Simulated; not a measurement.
# Simulated STM of Ti(0001)-c(4x2)-Co, hcp site, part 3 of 3

Wanted: filled- and empty-state images of Ti(0001)-c(4x2)-Co, hcp site.

Plane-wave DFT, PBE-D3(BJ), built-in PAW (the session's first sound run).

So far, work function, upper face (eV): step 2 (relaxing the slab) 4.09.

## Step 3: Band densities for the images (continued)

Level of this step: plane-wave DFT, PBE-D3(BJ), built-in PAW; Tersoff-Hamann images.

Spin density in the ca plane at fractional y = 0.315, with atoms of Ti and Co within 0.2 Å of it.

Ten even steps from '0' (-0.44 e/Å³) to '9' (0.01 e/Å³), each cell a mean:
```
52379999999999999999999999999999999999999999
77789999999999999999999999999999999999999999
88999999999999999999999999999999999999999999
89999999999999999999999999999999999999999999
88999999999999999999999999999999999999999999
88899999999999999999999999999999999999999999
64589999999999999999999999999999999999999999
40278999999999999999999989999999999999999999
52379999999999999999999999999999999999999999
76789999999999999999999999999999999999999999
88999999999999999999999999999999999999999999
89999999999999999999999999999999999999999999
89999999999999999999999999999999999999999999
88899999999999999999999999999999999999999999
74589999999999999999999999999999999999999999
40279999999999999999999999999999999999999999
```
Columns run along c (16.0 Å, from fractional 0.31 to 0.92 of the cell), rows up along a (5.9 Å). Atoms in or near the plane, at fractional coordinates: Ti at (0.32, 0.00), Ti at (0.32, 0.50), Ti at (0.50, 0.00), Ti at (0.49, 0.50), Co at (0.64, 0.50).

Band density in the ca plane at fractional y = 0.315, with atoms of Ti and Co within 0.2 Å of it.

Ten steps, logarithmic in the rise over the least value, from '0' (0.00 Å⁻³) to '9' (0.13 Å⁻³), each cell a mean:
```
78753221223346764223322211000000000000000000
56543222222234443222222211100000000000000000
44322222322222222223322221100000000000000000
43222223322222112223322222110000000000000000
43222223322222222222222222210000000000000000
45432222222333443222111244210000000000000000
67643221122356764322102576310000000000000000
78854321122367864322104897410000000000000000
78753321122357764322103686310000000000000000
56543222223344553322101355310000000000000000
44322222222332232222211233210000000000000000
43222223322222222223222222110000000000000000
43222223322222222223322221100000000000000000
55432222222233332223222221100000000000000000
67753221223345653223222211000000000000000000
78853321223347764223322211000000000000000000
```
Columns run along c (16.0 Å, from fractional 0.31 to 0.92 of the cell), rows up along a (5.9 Å). Atoms in or near the plane, at fractional coordinates: Ti at (0.32, 0.00), Ti at (0.32, 0.50), Ti at (0.50, 0.00), Ti at (0.49, 0.50), Co at (0.64, 0.50).

Band density in the ca plane at fractional y = 0.315, with atoms of Ti and Co within 0.2 Å of it.

Ten steps, logarithmic in the rise over the least value, from '0' (0.00 Å⁻³) to '9' (0.80 Å⁻³), each cell a mean:
```
68753222222235653222222211000000000000000000
56532222222223332222222211000000000000000000
44322222322222222223222211000000000000000000
33222223322211111122222211100000000000000000
33222223222221122222211122110000000000000000
45432222222222332232111233210000000000000000
67643332222345653332113565320000000000000000
78864332222357764332115897421000000000000000
78754332222356664332114686421000000000000000
56533322222333443332101344210000000000000000
44322222222222222222111122110000000000000000
33222223322221111222221121100000000000000000
43322223322221111123222211100000000000000000
45432222222222222222222211000000000000000000
67643222222234543222222211000000000000000000
78753222222346764222222211000000000000000000
```
Columns run along c (16.0 Å, from fractional 0.31 to 0.92 of the cell), rows up along a (5.9 Å). Atoms in or near the plane, at fractional coordinates: Ti at (0.32, 0.00), Ti at (0.32, 0.50), Ti at (0.50, 0.00), Ti at (0.49, 0.50), Co at (0.64, 0.50).

By hand: a state at energy E under a flat barrier decays with κ = 0.512 √(barrier in eV) Å⁻¹. For the window at +0.1 V the mean barrier is 4.08 − (+0.05) = 4.03 eV, so κ = 1.03 Å⁻¹ for states at the zone centre; the fit gives 1.09 Å⁻¹. It is larger, as for states with momentum along the surface, which decay faster.

Over the biases and setpoints the corrugation runs from 0.14 to 0.73 Å.

## Step 4: A changed input

A run with a changed input: it repeats the earlier run that gave the images with kpoints.mp_grid.grid from [10, 12, 1] to [3, 3, 1]; its output block differs too.

File input.yaml:

```yaml
crystal:
  lattice:
    - [5.9, 0.0, 0.0]
    - [0.0, 5.1095498823, 0.0]
    - [0.0, 0.0, 26.3945888872]
  atoms:
    - { symbol: Ti, position: [0.0, 0.33333333, 0.3220357035] }
    - { symbol: Ti, position: [0.25, 0.83333333, 0.3220357035] }
    - { symbol: Ti, position: [0.5, 0.33333333, 0.3220357035] }
    - { symbol: Ti, position: [0.75, 0.83333333, 0.3220357035] }
    - { symbol: Ti, position: [0.0, 0.0, 0.4107773774] }
    - { symbol: Ti, position: [0.25, 0.5, 0.4107773774] }
    - { symbol: Ti, position: [0.5, 0.0, 0.4107773774] }
    - { symbol: Ti, position: [0.75, 0.5, 0.4107773774] }
    - { symbol: Ti, position: [0.0, 0.3147863466, 0.4998538983] }
    - { symbol: Ti, position: [0.2349485222, 0.8305850225, 0.4989519278] }
    - { symbol: Ti, position: [0.5, 0.351017836, 0.4949096198] }
    - { symbol: Ti, position: [0.7650514778, 0.8305850225, 0.4989519278] }
    - { symbol: Ti, position: [0.0, 0.0019671644, 0.5870638081] }
    - { symbol: Ti, position: [0.2577020226, 0.4922786693, 0.5808992082] }
    - { symbol: Ti, position: [0.5, 0.0051011844, 0.5764403297] }
    - { symbol: Ti, position: [0.7422979774, 0.4922786693, 0.5808992082] }
    - { symbol: Co, position: [0.5, 0.2853661367, 0.640091768], spin: 2.0 }
magnetization:
  spin_polarized: true
kpoints:
  mp_grid: { grid: [3, 3, 1] }
hamiltonian:
  xc: pbe
  dispersion: d3bj
scf:
  occupations: { method: fermi_dirac, width: 0.05 }
  convergence: { dr2_threshold: 1.0e-09 }
  n_extra_bands: 33
efield:
  axis: 3
  dipole_correction: true
  ramp_position: 0.97
  ramp_width: 0.06
output:
  band_densities: [{ e_range: [-0.5, 0] }, { e_range: [0, 0.5] }]
  write_potential: true
  write_density: true
  volumetric_format: npy
```

On the command line:

```sh
$ dft run input.yaml --threads 4 --pin off --max-ram 12288MiB --backend cpu --events-out ev --progress --plain --runs-dir out
```

Numbers of over 12 decimals in the logs are rounded to 6 here.

What it wrote:

```text
[...]
Crystal: 17 atoms, lattice volume = 795.700 Å³
Basis set: ecut = 420 eV, 15527 PW (Γ)
Bands: 138, of which v1, the nominal top of the filled ones, is band 105 counted from 1 (104 counted from 0)
Symmetry: 2 space group operations
k-points: 4 of 9 (time reversal used)
[...]
Starting moments: Σ|m| = 2 μB on 1 of 17 sites
[...]
SCF iter   1: F=—  HF=-45134.497364 eV  |F-HF|=—  |Δ(HF+E_count)|=         —  Δρ=3.54e-2 (↑3.54e-2 ↓3.20e-2)  dr2=2.96e2  dr2_m=2.79e0  M=0.301 μB ∫|m|=1.237 μB  β_m=0.35  ethr=3.10e-3  p=0.000 e·Å  D=1.12e-7 V/Å  ΔV_dip=-0.00 eV  dr2_dipole=1.75e1  V_vac-E_F(+/−)=8.05/8.05 eV  ⟨swp⟩=11.8  Hψ=5321  notcnv=0
[...]
SCF iter  45: F=-45120.696985 eV  HF=-45120.696985 eV  |F-HF|=1.96e-10  |Δ(HF+E_count)|=   2.01e-9  Δρ=1.51e-7 (↑1.38e-7 ↓1.51e-7)  dr2=3.93e-10  dr2_m=9.91e-11  M=-4.059 μB ∫|m|=4.880 μB  ethr=1.00e-12  p=0.019 e·Å  D=4.29e-3 V/Å  ΔV_dip=-0.11 eV  dr2_dipole=2.12e-12  V_vac-E_F(+/−)=4.08/4.19 eV  ⟨swp⟩=17.9  Hψ=5270  notcnv=0
SCF 1 converged in 45 iterations: F = -45120.696985 eV  dr2 = 3.93e-10
[...]
Starting moments: Σ|m| = 4.48 μB on 5 of 17 sites
SCF iter   1: F=—  HF=-45134.014287 eV  |F-HF|=—  |Δ(HF+E_count)|=         —  Δρ=3.29e-2 (↑3.29e-2 ↓3.23e-2)  dr2=2.25e2  dr2_m=3.29e0  M=-0.026 μB ∫|m|=2.011 μB  β_m=0.30  ethr=3.10e-3  p=0.000 e·Å  D=1.12e-7 V/Å  ΔV_dip=-0.00 eV  dr2_dipole=6.57e0  V_vac-E_F(+/−)=8.14/8.14 eV  ⟨swp⟩=11.4  Hψ=5400  notcnv=0
[...]
SCF iter   1: F=—  HF=-45120.696985 eV  |F-HF|=—  |Δ(HF+E_count)|=         —  Δρ=1.51e-7 (↑1.38e-7 ↓1.51e-7)  dr2=3.91e-10  dr2_m=9.88e-11  M=-4.059 μB ∫|m|=4.880 μB  ethr=1.00e-12  p=0.019 e·Å  D=4.29e-3 V/Å  ΔV_dip=-0.11 eV  dr2_dipole=2.15e-12  V_vac-E_F(+/−)=4.08/4.19 eV  ⟨swp⟩=4.5  Hψ=14221  notcnv=0
[...]
eigensolver tolerance schedule: the retry pair's looser diagonalisation over-reported the residual by 4750.53 of it (diagonalisation noise at an unbounded share of the residual, at the tolerance the schedule requests for it); recorded, not acted on — ethr = c·dr2/N_el stays at c = 1.0e-1
[...]
SCF iter   2: F=—  HF=-45121.735337 eV  |F-HF|=—  |Δ(HF+E_count)|=    1.04e0  Δρ=3.58e-2 (↑1.23e-2 ↓3.58e-2)  dr2=3.43e1  dr2_m=1.09e0  M=-4.460 μB ∫|m|=6.451 μB  ethr=4.78e-7  p=0.013 e·Å  D=2.89e-3 V/Å  ΔV_dip=-0.08 eV  dr2_dipole=7.22e-2  V_vac-E_F(+/−)=3.89/3.96 eV  ⟨swp⟩=1.0  Hψ=7014  notcnv=0
[...]
SCF iter   4: F=—  HF=-45120.699022 eV  |F-HF|=—  |Δ(HF+E_count)|=   6.67e-2  Δρ=1.20e-3 (↑1.20e-3 ↓8.76e-4)  dr2=1.31e-1  dr2_m=8.06e-4  M=-4.132 μB ∫|m|=5.119 μB  ethr=4.78e-7  p=0.018 e·Å  D=4.01e-3 V/Å  ΔV_dip=-0.11 eV  dr2_dipole=2.72e-2  V_vac-E_F(+/−)=4.05/4.15 eV  ⟨swp⟩=1.0  Hψ=4075  notcnv=0
[...]
SCF converged after 45 iterations
Magnetization: -4.0589 μB (102.4705 up, 106.5295 down)
Absolute magnetization: 4.8863 μB (∫|ρ↑−ρ↓|, with the PAW one-centre terms)
[...]
Per-site moments (μB) at R_I (Å): [(-0.667976, 1.194628), (-0.658587, 1.194628), (-0.687690, 1.194628), (-0.658587, 1.194628), (0.058905, 1.173077), (0.055334, 1.143624), (0.059231, 1.177470), (0.055334, 1.143624), (-0.032675, 1.145400), (-0.027899, 1.123921), (-0.045277, 1.143624), (-0.027899, 1.123921), (0.00313187, 1.155985), (0.015320, 0.976358), (0.00762306, 0.910615), (0.015320, 0.976358), (-0.031612, 0.910615)]
Free energy (F): -45120.696985 eV
[...]
Internal energy: -45120.497573 eV  (E = F + TS)
E sigma→0 (E₀):  -45120.597279 eV
Entropy (-TS):   -0.199412 eV (-11.730 meV/atom)
Fermi energy:    2.386403 eV
Dipole field:    D = 0.004288 V/Å  (p = 0.018856 e·Å, saw-weighted, corrected)
Work function:   Φ+ = 4.0793 eV   Φ− = 4.1924 eV
[...]
--- Band table (eV; the first three rows and the last of 8) ---
  k-point 0 ↑: bands = [... 101 lower, 2.4260, 2.4402, 2.6258, 2.6817, 2.7003, 2.7567, 2.7829, 2.8206, ... 29 higher]
  k-point 1 ↑: bands = [... 101 lower, 2.4375, 2.5658, 2.5691, 2.7286, 2.7738, 2.8025, 2.8137, 2.8746, ... 29 higher]
  k-point 2 ↑: bands = [... 101 lower, 2.3527, 2.3959, 2.4123, 2.5159, 2.5566, 2.5734, 2.6361, 2.7262, ... 29 higher]
  k-point 3 ↓: bands = [... 101 lower, 1.9488, 2.0136, 2.0885, 2.1355, 2.1683, 2.2468, 2.4252, 2.4782, ... 29 higher]
--- Band densities, each state counted as filled ---
  window                                       electrons  max residual (eV)  cut levels
  e_range: [-0.5, 0]                 3.444444 + 5.777778             1.6e-6           0
  e_range: [0, 0.5]                  8.333333 + 7.333333             1.1e-5           0
```

It took 5.1 min on 4 threads of Arm Neoverse V2, shared host; peak memory 2.9 GiB; 19 min of CPU time.

```
                                                     quantity  this run  earlier run  difference
                               work function, upper face (eV)     4.079        4.078      0.0016
                               work function, lower face (eV)     4.192        4.213      -0.021
                                dipole along the normal (e·Å)   0.01886      0.02261     -0.0038
                                            total moment (μB)    -4.059       -3.923       -0.14
                               decay constant at -0.5 V (Å⁻¹)     1.142        1.128       0.013
               corrugation at -0.5 V, setpoint from 3.5 Å (Å)    0.2834       0.3248      -0.041
corrugation at -0.5 V, setpoint from 3.5 Å, polarised tip (Å)    0.2747       0.3362      -0.061
                               decay constant at +0.5 V (Å⁻¹)     1.046        1.041      0.0051
               corrugation at +0.5 V, setpoint from 3.5 Å (Å)    0.4298       0.3887       0.041
```

What moves beyond 0.01 in its unit (for the dipole 0.5 % and 5e-5 e·Å, for corrugations under 0.1 Å a tenth of their size): dipole along the normal (-0.00376 e·Å), total moment (-0.136 μB), corrugation at -0.5 V, setpoint from 3.5 Å, polarised tip (-0.0615 Å), corrugation at -0.5 V, setpoint from 3.5 Å (-0.0414 Å) and corrugation at +0.5 V, setpoint from 3.5 Å (+0.0411 Å), among others.

The change shows in the results, which are not taken further.

## Step 5: The same run with other settings

Another changed input: it repeats the earlier run that gave the images with kpoints.mp_grid.grid from [10, 12, 1] to [5, 6, 1], scf.occupations.method from fermi_dirac to methfessel_paxton and scf.occupations.width from 0.05 to 0.1; its output block differs too.

input.yaml: that of step 4 with these lines changed.

```diff
@@ -26,3 +26,3 @@
 kpoints:
-  mp_grid: { grid: [3, 3, 1] }
+  mp_grid: { grid: [5, 6, 1] }
 hamiltonian:
@@ -31,3 +31,3 @@
 scf:
-  occupations: { method: fermi_dirac, width: 0.05 }
+  occupations: { method: methfessel_paxton, width: 0.1 }
   convergence: { dr2_threshold: 1.0e-09 }
```

What it wrote:

```text
[...]
Crystal: 17 atoms, lattice volume = 795.700 Å³
Basis set: ecut = 420 eV, 15527 PW (Γ)
Bands: 138, of which v1, the nominal top of the filled ones, is band 105 counted from 1 (104 counted from 0)
Symmetry: 2 space group operations
k-points: 12 of 30 (time reversal used)
[...]
Starting moments: Σ|m| = 2 μB on 1 of 17 sites
[...]
SCF iter   1: F=—  HF=-45134.479665 eV  |F-HF|=—  |Δ(HF+E_count)|=         —  Δρ=3.54e-2 (↑3.54e-2 ↓3.20e-2)  dr2=2.95e2  dr2_m=2.78e0  M=0.280 μB ∫|m|=1.234 μB  β_m=0.35  ethr=3.10e-3  p=0.000 e·Å  D=1.12e-7 V/Å  ΔV_dip=-0.00 eV  dr2_dipole=1.80e1  V_vac-E_F(+/−)=8.04/8.04 eV  ⟨swp⟩=10.6  Hψ=16305  notcnv=0
[...]
SCF iter  13: F=—  HF=-45120.497264 eV  |F-HF|=—  |Δ(HF+E_count)|=         —  Δρ=2.52e-4 (↑2.52e-4 ↓1.95e-4)  dr2=1.93e-2  dr2_m=6.65e-5  M=0.182 μB ∫|m|=0.352 μB  β_m=0.80  ethr=1.82e-7  p=0.064 e·Å  D=1.46e-2 V/Å  ΔV_dip=-0.39 eV  dr2_dipole=1.11e-2  V_vac-E_F(+/−)=4.07/4.46 eV  ⟨swp⟩=2.4  Hψ=5119  notcnv=0  defer=438
[...]
iteration 13: the input's own smearing fills from here on; a Gaussian of 0.1 eV has filled iterations ahead of it
SCF iter  14: F=—  HF=-45120.497026 eV  |F-HF|=—  |Δ(HF+E_count)|=   2.38e-4  S|Δr|=    0.00e0  Δρ=1.49e-4 (↑1.49e-4 ↓1.40e-4)  dr2=4.82e-4  dr2_m=9.38e-5  M=0.211 μB ∫|m|=0.381 μB  β_m=0.83  ethr=1.82e-7  p=0.069 e·Å  D=1.56e-2 V/Å  ΔV_dip=-0.41 eV  dr2_dipole=1.17e-4  V_vac-E_F(+/−)=4.06/4.47 eV  ⟨swp⟩=3.0  Hψ=5596  notcnv=0  defer=438
[...]
SCF iter  53: F=-45120.578263 eV  HF=-45120.578263 eV  |F-HF|=4.37e-10  |Δ(HF+E_count)|=   1.79e-9  S|Δr|=    0.00e0  Δρ=2.10e-7 (↑2.07e-7 ↓2.10e-7)  dr2=3.29e-10  dr2_m=2.65e-10  M=3.920 μB ∫|m|=4.785 μB  ethr=1.00e-12  p=0.025 e·Å  D=5.67e-3 V/Å  ΔV_dip=-0.15 eV  dr2_dipole=1.27e-13  V_vac-E_F(+/−)=4.07/4.22 eV  ⟨swp⟩=17.5  Hψ=17576  notcnv=0
SCF 1 converged in 53 iterations: F = -45120.578263 eV  dr2 = 3.29e-10
[...]
SCF iter   3: F=-45120.607982 eV  HF=-45120.607982 eV  |F-HF|=4.51e-7  |Δ(HF+E_count)|=   4.34e-6  Δρ=2.51e-5 (↑2.13e-5 ↓2.51e-5)  dr2=1.40e-5  dr2_m=3.16e-6  M=3.893 μB ∫|m|=4.736 μB  ethr=4.78e-8  p=0.025 e·Å  D=5.60e-3 V/Å  ΔV_dip=-0.15 eV  dr2_dipole=2.12e-6  V_vac-E_F(+/−)=4.07/4.22 eV  ⟨swp⟩=1.0  Hψ=6723  notcnv=0
SCF 2 converged in 3 iterations: F = -45120.607982 eV  dr2 = 1.40e-5
[...]
SCF iter   4: F=—  HF=-45120.610689 eV  |F-HF|=—  |Δ(HF+E_count)|=   5.16e-2  Δρ=1.21e-3 (↑9.34e-4 ↓1.21e-3)  dr2=8.68e-2  dr2_m=2.79e-4  M=3.917 μB ∫|m|=4.748 μB  ethr=4.78e-7  p=0.025 e·Å  D=5.68e-3 V/Å  ΔV_dip=-0.15 eV  dr2_dipole=1.33e-3  V_vac-E_F(+/−)=4.09/4.24 eV  ⟨swp⟩=1.0  Hψ=10909  notcnv=0
[...]
this state was not tested for a lower state beside it, because cold or Methfessel-Paxton smearing, or corrected tetrahedra, fill the levels in a way that the test cannot read (fill_not_monotonic; see scf.lower_state_search)
SCF converged after 53 iterations
Magnetization: 3.9205 μB (106.4602 up, 102.5398 down)
Absolute magnetization: 4.7877 μB (∫|ρ↑−ρ↓|, with the PAW one-centre terms)
[...]
Per-site moments (μB) at R_I (Å): [(0.642170, 1.194628), (0.644731, 1.194628), (0.673873, 1.194628), (0.644731, 1.194628), (-0.071505, 1.173077), (-0.051799, 1.143624), (-0.044281, 1.177470), (-0.051799, 1.143624), (0.026173, 1.145400), (0.021906, 1.123921), (0.039622, 1.143624), (0.021906, 1.123921), (-0.026316, 1.155985), (-0.014064, 0.976358), (-0.010262, 0.910615), (-0.014064, 0.976358), (0.061488, 0.910615)]
Free energy (F): -45120.578263 eV
[...]
Internal energy: -45120.571282 eV  (E = F + TS)
E sigma→0 (E₀):  -45120.576517 eV
Entropy (-TS):   -0.006981 eV (-0.411 meV/atom)
Fermi energy:    2.383492 eV
Step filling:    the computed levels leave a gap of 0.0053 eV = 0.1 smearing widths at the electron count; against every level under it full and every level over it empty, smearing changes F+E_penalty+E_count by -2.561 meV and its σ→0 estimate by -0.815 meV
Dipole field:    D = 0.005668 V/Å  (p = 0.024925 e·Å, saw-weighted, corrected)
Work function:   Φ+ = 4.0677 eV   Φ− = 4.2173 eV
[...]
--- Band table (eV; the first three rows and the last of 24) ---
  k-point 0 ↑: bands = [... 101 lower, 1.9736, 2.1700, 2.2727, 2.3933, 2.4612, 2.4839, 2.6191, 2.6532, ... 29 higher]
  k-point 1 ↑: bands = [... 101 lower, 2.1046, 2.2625, 2.3101, 2.4033, 2.4628, 2.5855, 2.6016, 2.7288, ... 29 higher]
  k-point 2 ↑: bands = [... 101 lower, 2.1353, 2.2672, 2.2763, 2.3574, 2.4330, 2.5477, 2.5848, 2.6657, ... 29 higher]
  k-point 11 ↓: bands = [... 101 lower, 2.0693, 2.1614, 2.3061, 2.3403, 2.4283, 2.5105, 2.5966, 2.6852, ... 29 higher]
--- Band densities, each state counted as filled ---
  window                                       electrons  max residual (eV)  cut levels
  e_range: [-0.5, 0]                 6.333333 + 4.233333             2.9e-6           0
  e_range: [0, 0.5]                  7.333333 + 7.700000             3.5e-4           0
```

It took 14 min on 4 threads; peak memory 5.5 GiB.

```
                                                     quantity  this run  earlier run  difference
                               work function, upper face (eV)     4.068        4.078      -0.010
                               work function, lower face (eV)     4.217        4.213      0.0039
                                dipole along the normal (e·Å)   0.02492      0.02261      0.0023
                                            total moment (μB)     3.920       -3.923         7.8
                               decay constant at -0.5 V (Å⁻¹)     1.126        1.128     -0.0023
               corrugation at -0.5 V, setpoint from 3.5 Å (Å)    0.3255       0.3248      6.1e-4
corrugation at -0.5 V, setpoint from 3.5 Å, polarised tip (Å)    0.3044       0.3362      -0.032
                               decay constant at +0.5 V (Å⁻¹)     1.048        1.041      0.0063
               corrugation at +0.5 V, setpoint from 3.5 Å (Å)    0.4109       0.3887       0.022
```

What moves beyond 0.01 in its unit (for the dipole 0.5 % and 5e-5 e·Å, for corrugations under 0.1 Å a tenth of their size): total moment (+7.84 μB), dipole along the normal (+0.00231 e·Å), corrugation at -0.5 V, setpoint from 3.5 Å, polarised tip (-0.0318 Å), corrugation at +0.5 V, setpoint from 3.5 Å (+0.0222 Å) and work function, upper face (-0.01 eV).

The change shows in the results, which are not taken further.

## Step 6: What came out

| Item | Value |
| --- | --- |
| work function | 4.08 eV |
| filled states, sample bias -0.1 V, setpoint the mean density at 3.5 Å | corrugation 0.14 Å, highest 1.5 Å off the nearest upper atom (Co) |
| filled states, sample bias -0.5 V, setpoint the mean density at 3.5 Å | corrugation 0.32 Å, highest over Co |
| filled states, sample bias -1 V, setpoint the mean density at 3.5 Å | corrugation 0.38 Å, highest over Co |
| empty states, sample bias +0.1 V, setpoint the mean density at 3.5 Å | corrugation 0.21 Å, highest 1.5 Å off the nearest upper atom (Co) |
| empty states, sample bias +0.5 V, setpoint the mean density at 3.5 Å | corrugation 0.39 Å, highest over Co |
| empty states, sample bias +1 V, setpoint the mean density at 3.5 Å | corrugation 0.73 Å, highest over Co |

**Reading.** The bright spots lie over a site between the upper atoms or, by bias and height, over Co in the filled states and over a site between the upper atoms or, by bias and height, over Co in the empty states, with corrugations from 0.14 to 0.73 Å. Between 3 and 5 Å the density falls as exp(−2κz) with κ from 1.00 to 1.15 Å⁻¹, so the current drops by a factor of 7.3 to 9.9 per ångström. A spin-polarised tip changes the corrugation; over all biases run the largest change is from 0.14 to 0.15 Å. Windows of 0.1 eV or less hold few states of the mesh, so their images are sensitive to sampling. The Tersoff-Hamann model takes an s-wave tip and leaves out forces between tip and sample. The in-plane cell was held at the value typed in, not relaxed. The magnetic order is the one reached from the typed start; other orders were not compared.

[Logs are printed without paths, hosts, clocks, repeated set-up lines and the standing remarks that a program may print on its own settings, such as how far it seeks lower states.]

[Hosts, paths, dates, database ids (printed as entryN), source tags and the programs' standing remarks are cut or masked in the printed files.]
